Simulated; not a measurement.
## The black phosphorene bilayer (AB) between two gates

Aim: screening and gap of the neutral black phosphorene bilayer (AB) between oppositely charged gates.

Method: plane-wave DFT, PBE-D3(BJ), built-in PAW (set soft_1); PAW set soft_1, in the first sound run; inputs show where later runs differ.

### 1. Starting point

The cell holds 8 atoms: 8 P. Cell: a = 4.620 Å, b = 3.300 Å, c = 46.380 Å, α = 90.0°, β = 90.0°, γ = 90.0°. Regions: layer 1: black phosphorene, 4 atoms (4 P); layer 2: black phosphorene, 4 atoms (4 P). Vacuum lies along c.

### 2. Relaxing the slab

The starting cell is a guess, so the in-plane lattice and the atoms are relaxed first, with the slab cut off from its images along the normal.

File input.yaml:

```yaml
crystal:
  lattice:
    - [4.62, 0.0, 0.0]
    - [0.0, 3.3, 0.0]
    - [0.0, 0.0, 46.380000001]
  atoms:
    - { symbol: P, position: [0.09, 0.0, 0.4172056921] }
    - { symbol: P, position: [0.41, 0.5, 0.4193617939] }
    - { symbol: P, position: [0.91, 0.0, 0.4655023717] }
    - { symbol: P, position: [0.59, 0.5, 0.46334627] }
    - { symbol: P, position: [0.09, 0.5, 0.5344976283] }
    - { symbol: P, position: [0.41, 0.0, 0.53665373] }
    - { symbol: P, position: [0.91, 0.5, 0.5827943079] }
    - { symbol: P, position: [0.59, 0.0, 0.5806382061] }
  periodic: [true, true, false]
kpoints:
  mp_grid: { grid: [8, 10, 1] }
hamiltonian:
  xc: pbe
  dispersion: d3bj
  pseudopotentials: { kind: paw, paw: { folder: soft_1 } }
scf:
  occupations: { method: fermi_dirac, width: 0.05 }
  convergence: { dr2_threshold: 1.0e-09 }
relax:
  f_tol: 0.004
  max_steps: 90
  cell: {}
output:
  write_potential: true
  write_density: true
  volumetric_format: npy
```

Run with:

```sh
dft run input.yaml --threads 4 --pin off --max-ram 8192MiB --backend cpu --events-out ev --progress --plain --runs-dir out
```

Numbers of over 12 decimals in the logs are rounded to 6 here.

Log:

```text
Warning: relax.cell: scf.convergence.dr2_threshold = 1e-9 eV is looser than the 2.55932515685e-10 eV advised for a relaxation that steers and ends on the stress (1e-10 eV for each atom of the cell: 8, times the square of relax.cell.stress_2d_tol = 0.05 N/m over 17.7 Å (the atoms' height at the walk's start and 5 Å past either face), 2.828e-2 GPa, over a crystal's default 0.05). What an SCF threshold leaves in a stress goes as its square root, and in the free energy as the threshold itself, and one threshold admits the most on a small cell: [figures from the program's tests cut] Set scf.convergence.dr2_threshold to 2.55932515685e-10 eV or tighter. [rest of the remark cut]
Engine: dft, aarch64-unknown-linux-gnu
Pseudopotentials: kind: paw
Pseudopotential: P, paw, valence charge 5, recommended cutoff 420 eV (normal), soft_1/P.paw
Functional definition: PBE
  parameter kappa = 0.804
  parameter beta = 0.066725
  exchange = pbe_x(kappa = kappa, mu = beta*pi^2/3)
  correlation = pbe_c(beta = beta)
Crystal: 8 atoms, lattice volume = 707.109 Å³
Basis set: ecut = 420 eV, 13979 PW (Γ), exchange–correlation on 64×48×640 points (8 copies of the dense FFT grid, shifted against one another)
Bands: 28, of which v1, the nominal top of the filled ones, is band 20 counted from 1 (19 counted from 0)
Symmetry: 4 space group operations
Space group: P21/m (ITA 11), of the structure as read, at distance tolerance 8.9e-5 Å
k-points: 30 of 80
Non-local potential: P, projectors of the file, l = 0: 2, l = 1: 2, l = 2: 1
PAW form: soft (Blöchl's): semilocal exchange-correlation on the pseudo side does not see the compensation charge
PAW one-centre angular grid: P, 110 points (default); XC on 64 Gauss nodes
Initial density: superposition of atomic densities (neutral atoms: chi_scale 0, normalization atom)
Initial wavefunctions: pseudopotential atomic-orbital guess
Functional: x = pbe(κ = 0.804, μ = 0.219515), c = pbe(β = 0.066725)
SCF iter   1: F=—  HF=-6047.778899 eV  |F-HF|=—  |Δ(HF+E_count)|=         —  Δρ=1.83e-2  dr2=1.71e0  ethr=3.10e-3  ⟨swp⟩=14.6  Hψ=7806  notcnv=0
preconditioner: auto → Resta (q_TF=auto, 1.690 Å⁻¹)  ε∞=2.0  [insulator: Δε(μ)=0.484 eV  Ē_g=8.815 eV  σ=0.050 eV  W_gap=0.98  n_scr=54 (ndim 8)  ℏωp=8.8 eV  f_vac=0.732  D(μ)=0.01/eV (n_scr^D=0)  ε∞_Penn≈2.0  vacuum switching on, ρ_ref=5.6e-3 e/Å³]
SCF iter   2: F=—  HF=-6047.464801 eV  |F-HF|=—  |Δ(HF+E_count)|=   3.14e-1  Δρ=9.53e-3  dr2=4.50e-1  ethr=3.10e-3  ⟨swp⟩=1.3  Hψ=1095  notcnv=0  defer=20
SCF iter   3: F=—  HF=-6047.433051 eV  |F-HF|=—  |Δ(HF+E_count)|=   3.17e-2  Δρ=2.13e-3  dr2=2.32e-1  ethr=1.12e-3  ⟨swp⟩=4.0  Hψ=1905  notcnv=0  defer=44
SCF iter   4: F=—  HF=-6047.405214 eV  |F-HF|=—  |Δ(HF+E_count)|=   2.78e-2  Δρ=9.85e-4  dr2=2.65e-2  ethr=5.81e-4  ⟨swp⟩=3.7  Hψ=1622  notcnv=0  defer=45
SCF iter   5: F=—  HF=-6047.401431 eV  |F-HF|=—  |Δ(HF+E_count)|=   3.78e-3  Δρ=3.89e-4  dr2=1.13e-3  ethr=6.62e-5  ⟨swp⟩=2.7  Hψ=1480  notcnv=0  defer=45
SCF iter   6: F=—  HF=-6047.401650 eV  |F-HF|=—  |Δ(HF+E_count)|=   2.20e-4  Δρ=1.57e-4  dr2=3.41e-4  ethr=2.83e-6  ⟨swp⟩=3.3  Hψ=1881  notcnv=0  defer=45
SCF iter   7: F=—  HF=-6047.401544 eV  |F-HF|=—  |Δ(HF+E_count)|=   1.06e-4  Δρ=2.62e-5  dr2=7.05e-6  ethr=8.53e-7  ⟨swp⟩=2.8  Hψ=1594  notcnv=0  defer=45
SCF iter   8: F=—  HF=-6047.401519 eV  |F-HF|=—  |Δ(HF+E_count)|=   2.50e-5  Δρ=1.19e-5  dr2=1.44e-6  ethr=1.76e-8  ⟨swp⟩=3.6  Hψ=2044  notcnv=0  defer=45
SCF iter   9: F=—  HF=-6047.401578 eV  |F-HF|=—  |Δ(HF+E_count)|=   5.94e-5  Δρ=3.02e-6  dr2=6.72e-8  ethr=3.60e-9  ⟨swp⟩=2.6  Hψ=1575  notcnv=0  defer=45
SCF iter  10: F=—  HF=-6047.401578 eV  |F-HF|=—  |Δ(HF+E_count)|=   2.68e-8  Δρ=7.68e-7  dr2=7.66e-9  ethr=1.68e-10  ⟨swp⟩=3.6  Hψ=2019  notcnv=0  defer=45
SCF iter  11: F=-6047.401578 eV  HF=-6047.401578 eV  |F-HF|=7.82e-11  |Δ(HF+E_count)|=   1.22e-9  Δρ=2.23e-7  dr2=5.41e-10  ethr=2.50e-12  ⟨swp⟩=13.4  Hψ=7468  notcnv=0
SCF 1 converged in 11 iterations: F = -6047.401578 eV  dr2 = 5.41e-10
  greatest PAW one-centre occupation: 0.812 electrons in one spin orbital (limit 2), on the P atom at site 4 (counted from 0), in its partial waves of l = 0
relax step   1: F+E_penalty+E_count = -6047.40157843 eV  Δ(F+E_penalty+E_count) = +0.000e0 eV  max|allowed force component| = 1.072e0 eV/Å  Δτ_max = 0.0000 Å  P = -2.360 N/m  Ω = 707.109 Å³  fix = [c, alpha, beta]  reactions: c +0.000 N/m; beta +0.000 N/m/rad  (11 SCF iters, accepted)
Crystal: 8 atoms, lattice volume = 688.433 Å³
Basis set: ecut = 420 eV, 13579 PW (Γ), exchange–correlation on 64×48×640 points (8 copies of the dense FFT grid, shifted against one another)
Initial density: handed on by an earlier stage of this run
Initial wavefunctions: those handed on with the density
iter 1 solved again at ethr=5.19e-4 eV; its pass at ethr=3.10e-3 eV (dr2=2.08e-1 eV) is discarded
SCF iter   1: F=—  HF=-6047.618302 eV  |F-HF|=—  |Δ(HF+E_count)|=         —  Δρ=5.88e-3  dr2=2.10e-1  ethr=5.19e-4  ⟨swp⟩=2.2  Hψ=8292  notcnv=0
preconditioner: auto → LDOS  [insulator: Δε(μ)=0.303 eV  Ē_g=8.842 eV  σ=0.050 eV  W_gap=0.91  n_scr=54 (ndim 8)  ℏωp=9.0 eV  f_vac=0.744  D(μ)=0.08/eV (n_scr^D=2)  ε∞_Penn≈2.0  β→1.0]
SCF iter   2: F=—  HF=-6047.612962 eV  |F-HF|=—  |Δ(HF+E_count)|=   5.34e-3  Δρ=2.88e-3  dr2=2.00e-1  ethr=5.19e-4  ⟨swp⟩=4.9  Hψ=2557  notcnv=0  defer=1
SCF iter   3: F=—  HF=-6047.578106 eV  |F-HF|=—  |Δ(HF+E_count)|=   3.49e-2  Δρ=1.27e-3  dr2=9.59e-2  ethr=5.01e-4  ⟨swp⟩=4.9  Hψ=2216  notcnv=0  defer=24
SCF iter   4: F=—  HF=-6047.566635 eV  |F-HF|=—  |Δ(HF+E_count)|=   1.15e-2  Δρ=4.40e-4  dr2=3.64e-3  ethr=2.40e-4  ⟨swp⟩=3.8  Hψ=1504  notcnv=0  defer=34
SCF iter   5: F=—  HF=-6047.565803 eV  |F-HF|=—  |Δ(HF+E_count)|=   8.32e-4  Δρ=1.19e-4  dr2=1.29e-4  ethr=9.11e-6  ⟨swp⟩=3.6  Hψ=1889  notcnv=0  defer=35
SCF iter   6: F=—  HF=-6047.565796 eV  |F-HF|=—  |Δ(HF+E_count)|=   7.25e-6  Δρ=3.57e-5  dr2=7.58e-6  ethr=3.22e-7  ⟨swp⟩=3.2  Hψ=1818  notcnv=0  defer=35
SCF iter   7: F=—  HF=-6047.565657 eV  |F-HF|=—  |Δ(HF+E_count)|=   1.39e-4  Δρ=1.10e-5  dr2=2.21e-6  ethr=1.90e-8  ⟨swp⟩=3.4  Hψ=1917  notcnv=0  defer=35
SCF iter   8: F=—  HF=-6047.565714 eV  |F-HF|=—  |Δ(HF+E_count)|=   5.68e-5  Δρ=3.18e-6  dr2=1.45e-7  ethr=5.52e-9  ⟨swp⟩=2.8  Hψ=1509  notcnv=0  defer=35
SCF iter   9: F=—  HF=-6047.565714 eV  |F-HF|=—  |Δ(HF+E_count)|=   5.28e-8  Δρ=9.45e-7  dr2=6.62e-9  ethr=3.62e-10  ⟨swp⟩=3.5  Hψ=1865  notcnv=0  defer=35
SCF iter  10: F=-6047.565714 eV  HF=-6047.565714 eV  |F-HF|=1.95e-9  |Δ(HF+E_count)|=   1.42e-8  Δρ=3.00e-7  dr2=7.31e-10  ethr=2.50e-12  ⟨swp⟩=14.0  Hψ=7897  notcnv=0
[...]
relax step   4: F+E_penalty+E_count = -6047.69969818 eV  Δ(F+E_penalty+E_count) = -2.229e-2 eV  max|allowed force component| = 2.982e-1 eV/Å  Δτ_max = 0.1950 Å  P = +0.407 N/m  Ω = 674.380 Å³  energy of the carried Pulay correction = +2.818e-4 eV  fix = [c, alpha, beta]  reactions: c +0.000 N/m; beta -0.000 N/m/rad  (10 SCF iters, accepted)
[...]
relax step   5: F+E_penalty+E_count = -6047.73424788 eV  Δ(F+E_penalty+E_count) = -3.455e-2 eV  max|allowed force component| = 8.116e-2 eV/Å  Δτ_max = 0.0880 Å  P = +0.454 N/m  Ω = 655.235 Å³  energy of the carried Pulay correction = +4.528e-4 eV  fix = [c, alpha, beta]  reactions: c +0.000 N/m; beta +0.000 N/m/rad  (9 SCF iters, accepted)
[...]
relax step   6: F+E_penalty+E_count = -6047.74076532 eV  Δ(F+E_penalty+E_count) = -6.517e-3 eV  max|allowed force component| = 4.987e-2 eV/Å  Δτ_max = 0.0395 Å  P = +0.116 N/m  Ω = 662.594 Å³  energy of the carried Pulay correction = +3.865e-4 eV  fix = [c, alpha, beta]  reactions: c +0.000 N/m; beta +0.000 N/m/rad  (11 SCF iters, accepted)
[...]
relax step   7: F+E_penalty+E_count = -6047.74121320 eV  Δ(F+E_penalty+E_count) = -4.479e-4 eV  max|allowed force component| = 1.365e-2 eV/Å  Δτ_max = 0.0073 Å  P = -0.033 N/m  Ω = 662.440 Å³  energy of the carried Pulay correction = +3.879e-4 eV  fix = [c, alpha, beta]  reactions: c +0.000 N/m; beta -0.000 N/m/rad  (9 SCF iters, accepted)
[...]
relax step   8: F+E_penalty+E_count = -6047.74125126 eV  Δ(F+E_penalty+E_count) = -3.806e-5 eV  max|allowed force component| = 1.491e-3 eV/Å  Δτ_max = 0.0022 Å  P = -0.001 N/m  Ω = 662.251 Å³  energy of the carried Pulay correction = +3.896e-4 eV  fix = [c, alpha, beta]  reactions: c -0.000 N/m; beta -0.000 N/m/rad  (7 SCF iters, accepted)
Basis set: ecut = 420 eV, 12963 PW (Γ), exchange–correlation on 60×48×640 points (8 copies of the dense FFT grid, shifted against one another)
Initial wavefunctions: pseudopotential atomic-orbital guess (no wavefunctions were taken with the density)
iter 1 solved again at ethr=9.97e-7 eV; its pass at ethr=3.10e-3 eV (dr2=3.99e-4 eV) is discarded
SCF iter   1: F=—  HF=-6047.741007 eV  |F-HF|=—  |Δ(HF+E_count)|=         —  Δρ=5.24e-6  dr2=4.73e-8  ethr=9.97e-7  ⟨swp⟩=5.9  Hψ=11972  notcnv=0
eigensolver tolerance schedule: the retry pair's looser diagonalisation over-reported the residual by 8432.77 of it (diagonalisation noise at an unbounded share of the residual, at the tolerance the schedule requests for it); recorded, not acted on — ethr = c·dr2/N_el stays at c = 1.0e-1
preconditioner: auto → LDOS  [metal: Δε(μ)=0.088 eV  Ē_g=8.935 eV  σ=0.050 eV  W_gap=0.41  n_scr=50 (ndim 8)  ℏωp=9.1 eV  f_vac=0.746  D(μ)=0.33/eV (n_scr^D=4)  β→1.0]
SCF iter   2: F=—  HF=-6047.741027 eV  |F-HF|=—  |Δ(HF+E_count)|=   1.95e-5  Δρ=2.97e-6  dr2=1.63e-7  ethr=1.18e-10  ⟨swp⟩=6.5  Hψ=3675  notcnv=0
SCF iter   3: F=—  HF=-6047.741027 eV  |F-HF|=—  |Δ(HF+E_count)|=   4.35e-8  Δρ=1.04e-6  dr2=8.12e-9  ethr=1.18e-10  ⟨swp⟩=3.6  Hψ=1901  notcnv=0
SCF iter   4: F=—  HF=-6047.741027 eV  |F-HF|=—  |Δ(HF+E_count)|=   1.01e-9  Δρ=4.91e-7  dr2=7.09e-9  ethr=2.03e-11  ⟨swp⟩=3.5  Hψ=1840  notcnv=0
SCF iter   5: F=—  HF=-6047.741027 eV  |F-HF|=—  |Δ(HF+E_count)|=  3.10e-10  Δρ=2.61e-7  dr2=2.68e-9  ethr=1.77e-11  ⟨swp⟩=2.0  Hψ=1031  notcnv=0
SCF iter   6: F=-6047.741027 eV  HF=-6047.741027 eV  |F-HF|=1.16e-10  |Δ(HF+E_count)|=  1.47e-10  Δρ=6.94e-8  dr2=1.19e-10  ethr=2.50e-12  ⟨swp⟩=14.8  Hψ=8252  notcnv=0
SCF 9 converged in 6 iterations: F = -6047.741027 eV  dr2 = 1.19e-10
relax step   9: F+E_penalty+E_count = -6047.74102676 eV  Δ(F+E_penalty+E_count) = +2.245e-4 eV  max|allowed force component| = 1.485e-3 eV/Å  Δτ_max = 0.0000 Å  P = -0.002 N/m  Ω = 662.251 Å³  fix = [c, alpha, beta]  reactions: c +0.000 N/m; beta -0.000 N/m/rad  stress off target by 5.61e-3 N/m on what of the cell is left free  SCF on the basis re-selected at this cell (its energy is not comparable with the rows above)  (6 SCF iters)
basis re-selected at this cell: Δ(F+E_penalty+E_count) = +2.245e-4 eV, ΔP = -0.001 N/m vs the last step (what re-selecting the basis moved, of the pressure what is left beyond the Pulay correction that the steps carried, after the strain that the cell walked since its last selection, with what the two solves' SCF thresholds leave and, on support functions, any second-order correction that the steps lacked; it is no measure of the basis error at this ecutwfc). The dense FFT grid was sized anew with the basis: this SCF ran on 30×24×320 points, the steps before it on 32×24×320, so part of this shift can come from that change (see relax.cell in the input reference). [rest of the remark cut]
SCF converged after 6 iterations
Free energy (F): -6047.741027 eV
Harris-Foulkes:  -6047.741027 eV  (|F-HF|=1.16e-10)
Internal energy: -6047.738187 eV  (E = F + TS)
E sigma→0 (E₀):  -6047.739607 eV
Entropy (-TS):   -0.002839 eV (-0.355 meV/atom)
Fermi energy:    -4.366803 eV
--- Per-component energies (eV) ---
  E_band       = -447.025257
  E_kinetic    = 548.147950
  E_local      = -85108.175172  (includes V_loc(G=0)·N_el)
  E_nonlocal   = 260.616600
  E_hartree    = 42200.033517
  E_xc         = -581.653035
  E_vxc        = -486.118337  (∫ρ·V_xc dr)
  E_paw        = -4465.229698  (= ΣΔE_a)
  E_vpaw       = -61.563798  (= ΣTr[D̂ρ^β])
  E_aug_tail   = -0.000003  (compensation charges beyond the density's cutoff)
  E_ewald      = 41101.051051
  E_disp       = -2.529397  (pairwise vdW)
  E_smearing   = -0.002839  (= −TS)
  E_closure    = 0.000000  (closes the sum)
  Σ components = -6047.741027   (vs F -6047.741027, Δ=0.00e0)
--- Forces (eV/Å), atoms counted from 1 ---
  atom   1  P     -0.00135947    -0.00000000    -0.00036041
  atom   2  P      0.00118068     0.00000000    -0.00018171
  atom   3  P     -0.00148497     0.00000000     0.00083236
  atom   4  P      0.00111547    -0.00000000     0.00104338
  atom   5  P      0.00148497    -0.00000000    -0.00083236
  atom   6  P     -0.00111547     0.00000000    -0.00104338
  atom   7  P      0.00135947     0.00000000     0.00036041
  atom   8  P     -0.00118068    -0.00000000     0.00018171
  max |Σ_I F_I| component: 2.17e-19 eV/Å
--- 2D stress c σ (N/m, compression-positive) ---
       -0.005612      -0.000000       0.000000
       -0.000000       0.001426       0.000000
        0.000000       0.000000      -0.000000
  P = ½ c Tr σ = -0.0021 N/m
--- Band table (eV; the first three rows and the last of 30) ---
  k-point 0: bands = [... 16 lower, -6.7052, -6.6596, -5.3934, -4.4027, -4.3147, -3.6329, -3.6181, -3.3197, ... 4 higher]
  k-point 1: bands = [... 16 lower, -7.1198, -6.6304, -5.3363, -4.5183, -4.2071, -3.5278, -2.6739, -2.4080, ... 4 higher]
  k-point 2: bands = [... 16 lower, -6.9679, -6.4594, -5.4225, -4.9975, -3.9117, -3.5595, -2.9996, -2.9626, ... 4 higher]
  k-point 29: bands = [... 16 lower, -6.4699, -6.4699, -6.4619, -6.4619, -2.4838, -2.4838, -2.4744, -2.4744, ... 4 higher]
  the weakly bound empty levels are not read free of the cell's end (no_gap_told)
--- Relaxed structure (8 steps of the walk, 8 accepted, 1 SCFs on fresh bases) ---
  F+E_penalty+E_count = -6047.74102676 eV   max|allowed force component| = 1.485e-3 eV/Å   (the final SCF, on the basis selected at the relaxed cell)
  cell:  # Å, volume = 662.2514 Å³
    - [4.318349, 0.0, 0]
    - [0.0, 3.306545, 0.0]
    - [0, 0.0, 46.380000001]
  atoms:
    - { symbol: P, position: [0.079338, 0.0, 0.421969] }
    - { symbol: P, position: [0.422772, 0.500000, 0.421981] }
    - { symbol: P, position: [0.923483, 0.0, 0.468219] }
    - { symbol: P, position: [0.578573, 0.500000, 0.468232] }
    - { symbol: P, position: [0.076517, 0.500000, 0.531781] }
    - { symbol: P, position: [0.421427, 0.0, 0.531768] }
    - { symbol: P, position: [0.920662, 0.500000, 0.578031] }
    - { symbol: P, position: [0.577228, 0.0, 0.578019] }
```

Wall time 2.1 min (4 threads of Arm Neoverse V1, shared host); peak memory 1.2 GiB; 8.2 min of CPU time.

The steps of the relaxation:

```tsv
step	energy less that of the first step (eV)	largest force component (eV/Å)	volume (Å³)
1	0.0000	1.0725	707.11
2	-0.1641	0.4436	688.43
3	-0.2758	0.1757	680.86
4	-0.2981	0.2982	674.38
5	-0.3327	0.0812	655.24
6	-0.3392	0.0499	662.59
7	-0.3396	0.0136	662.44
8	-0.3397	0.0015	662.25
9*	-0.3394	0.0015	662.25
```

Relaxation steps marked * repeat the geometry before them on a plane-wave basis chosen anew for their cell, so energy and pressure can jump there.

Forces are held to the 4 operations that the run works with; a distortion that breaks them can't arise in this run.

```tsv
cell as run	before	after	change
a (Å)	4.620	4.318	-6.5 %
b (Å)	3.300	3.307	+0.2 %
```

The atoms that moved most (Å, along periodic axes as changes of fractional coordinates times the final cell, across vacuum about the mean position):

```tsv
atom	dx	dy	dz	length
P4	-0.049	0.000	0.227	0.232
P6	0.049	0.000	-0.227	0.232
P7	0.046	0.000	-0.221	0.226
P1	-0.046	0.000	0.221	0.226
P5	-0.058	0.000	-0.126	0.139
P3	0.058	0.000	0.126	0.139
P8	-0.055	0.000	-0.121	0.133
P2	0.055	0.000	0.121	0.133
```

This step gave:

- energy at zero smearing: -6047.7396 eV

The lattice constant a goes from 4.620 to 4.318 Å.

(Part 1 of 3 ends here.)

[Logs are printed without paths, hosts, clocks, repeated set-up lines and the standing remarks that a program may print on its own settings, such as how far it seeks lower states.]

[Hosts, paths, dates, database ids (printed as entryN), source tags and the programs' standing remarks are cut or masked in the printed files.]

[Maps of the electrostatic potential energy from the program leave out the sawtooth potential of an applied field or a dipole correction, so their vacuum need not be flat; planar profiles and work functions include it.]
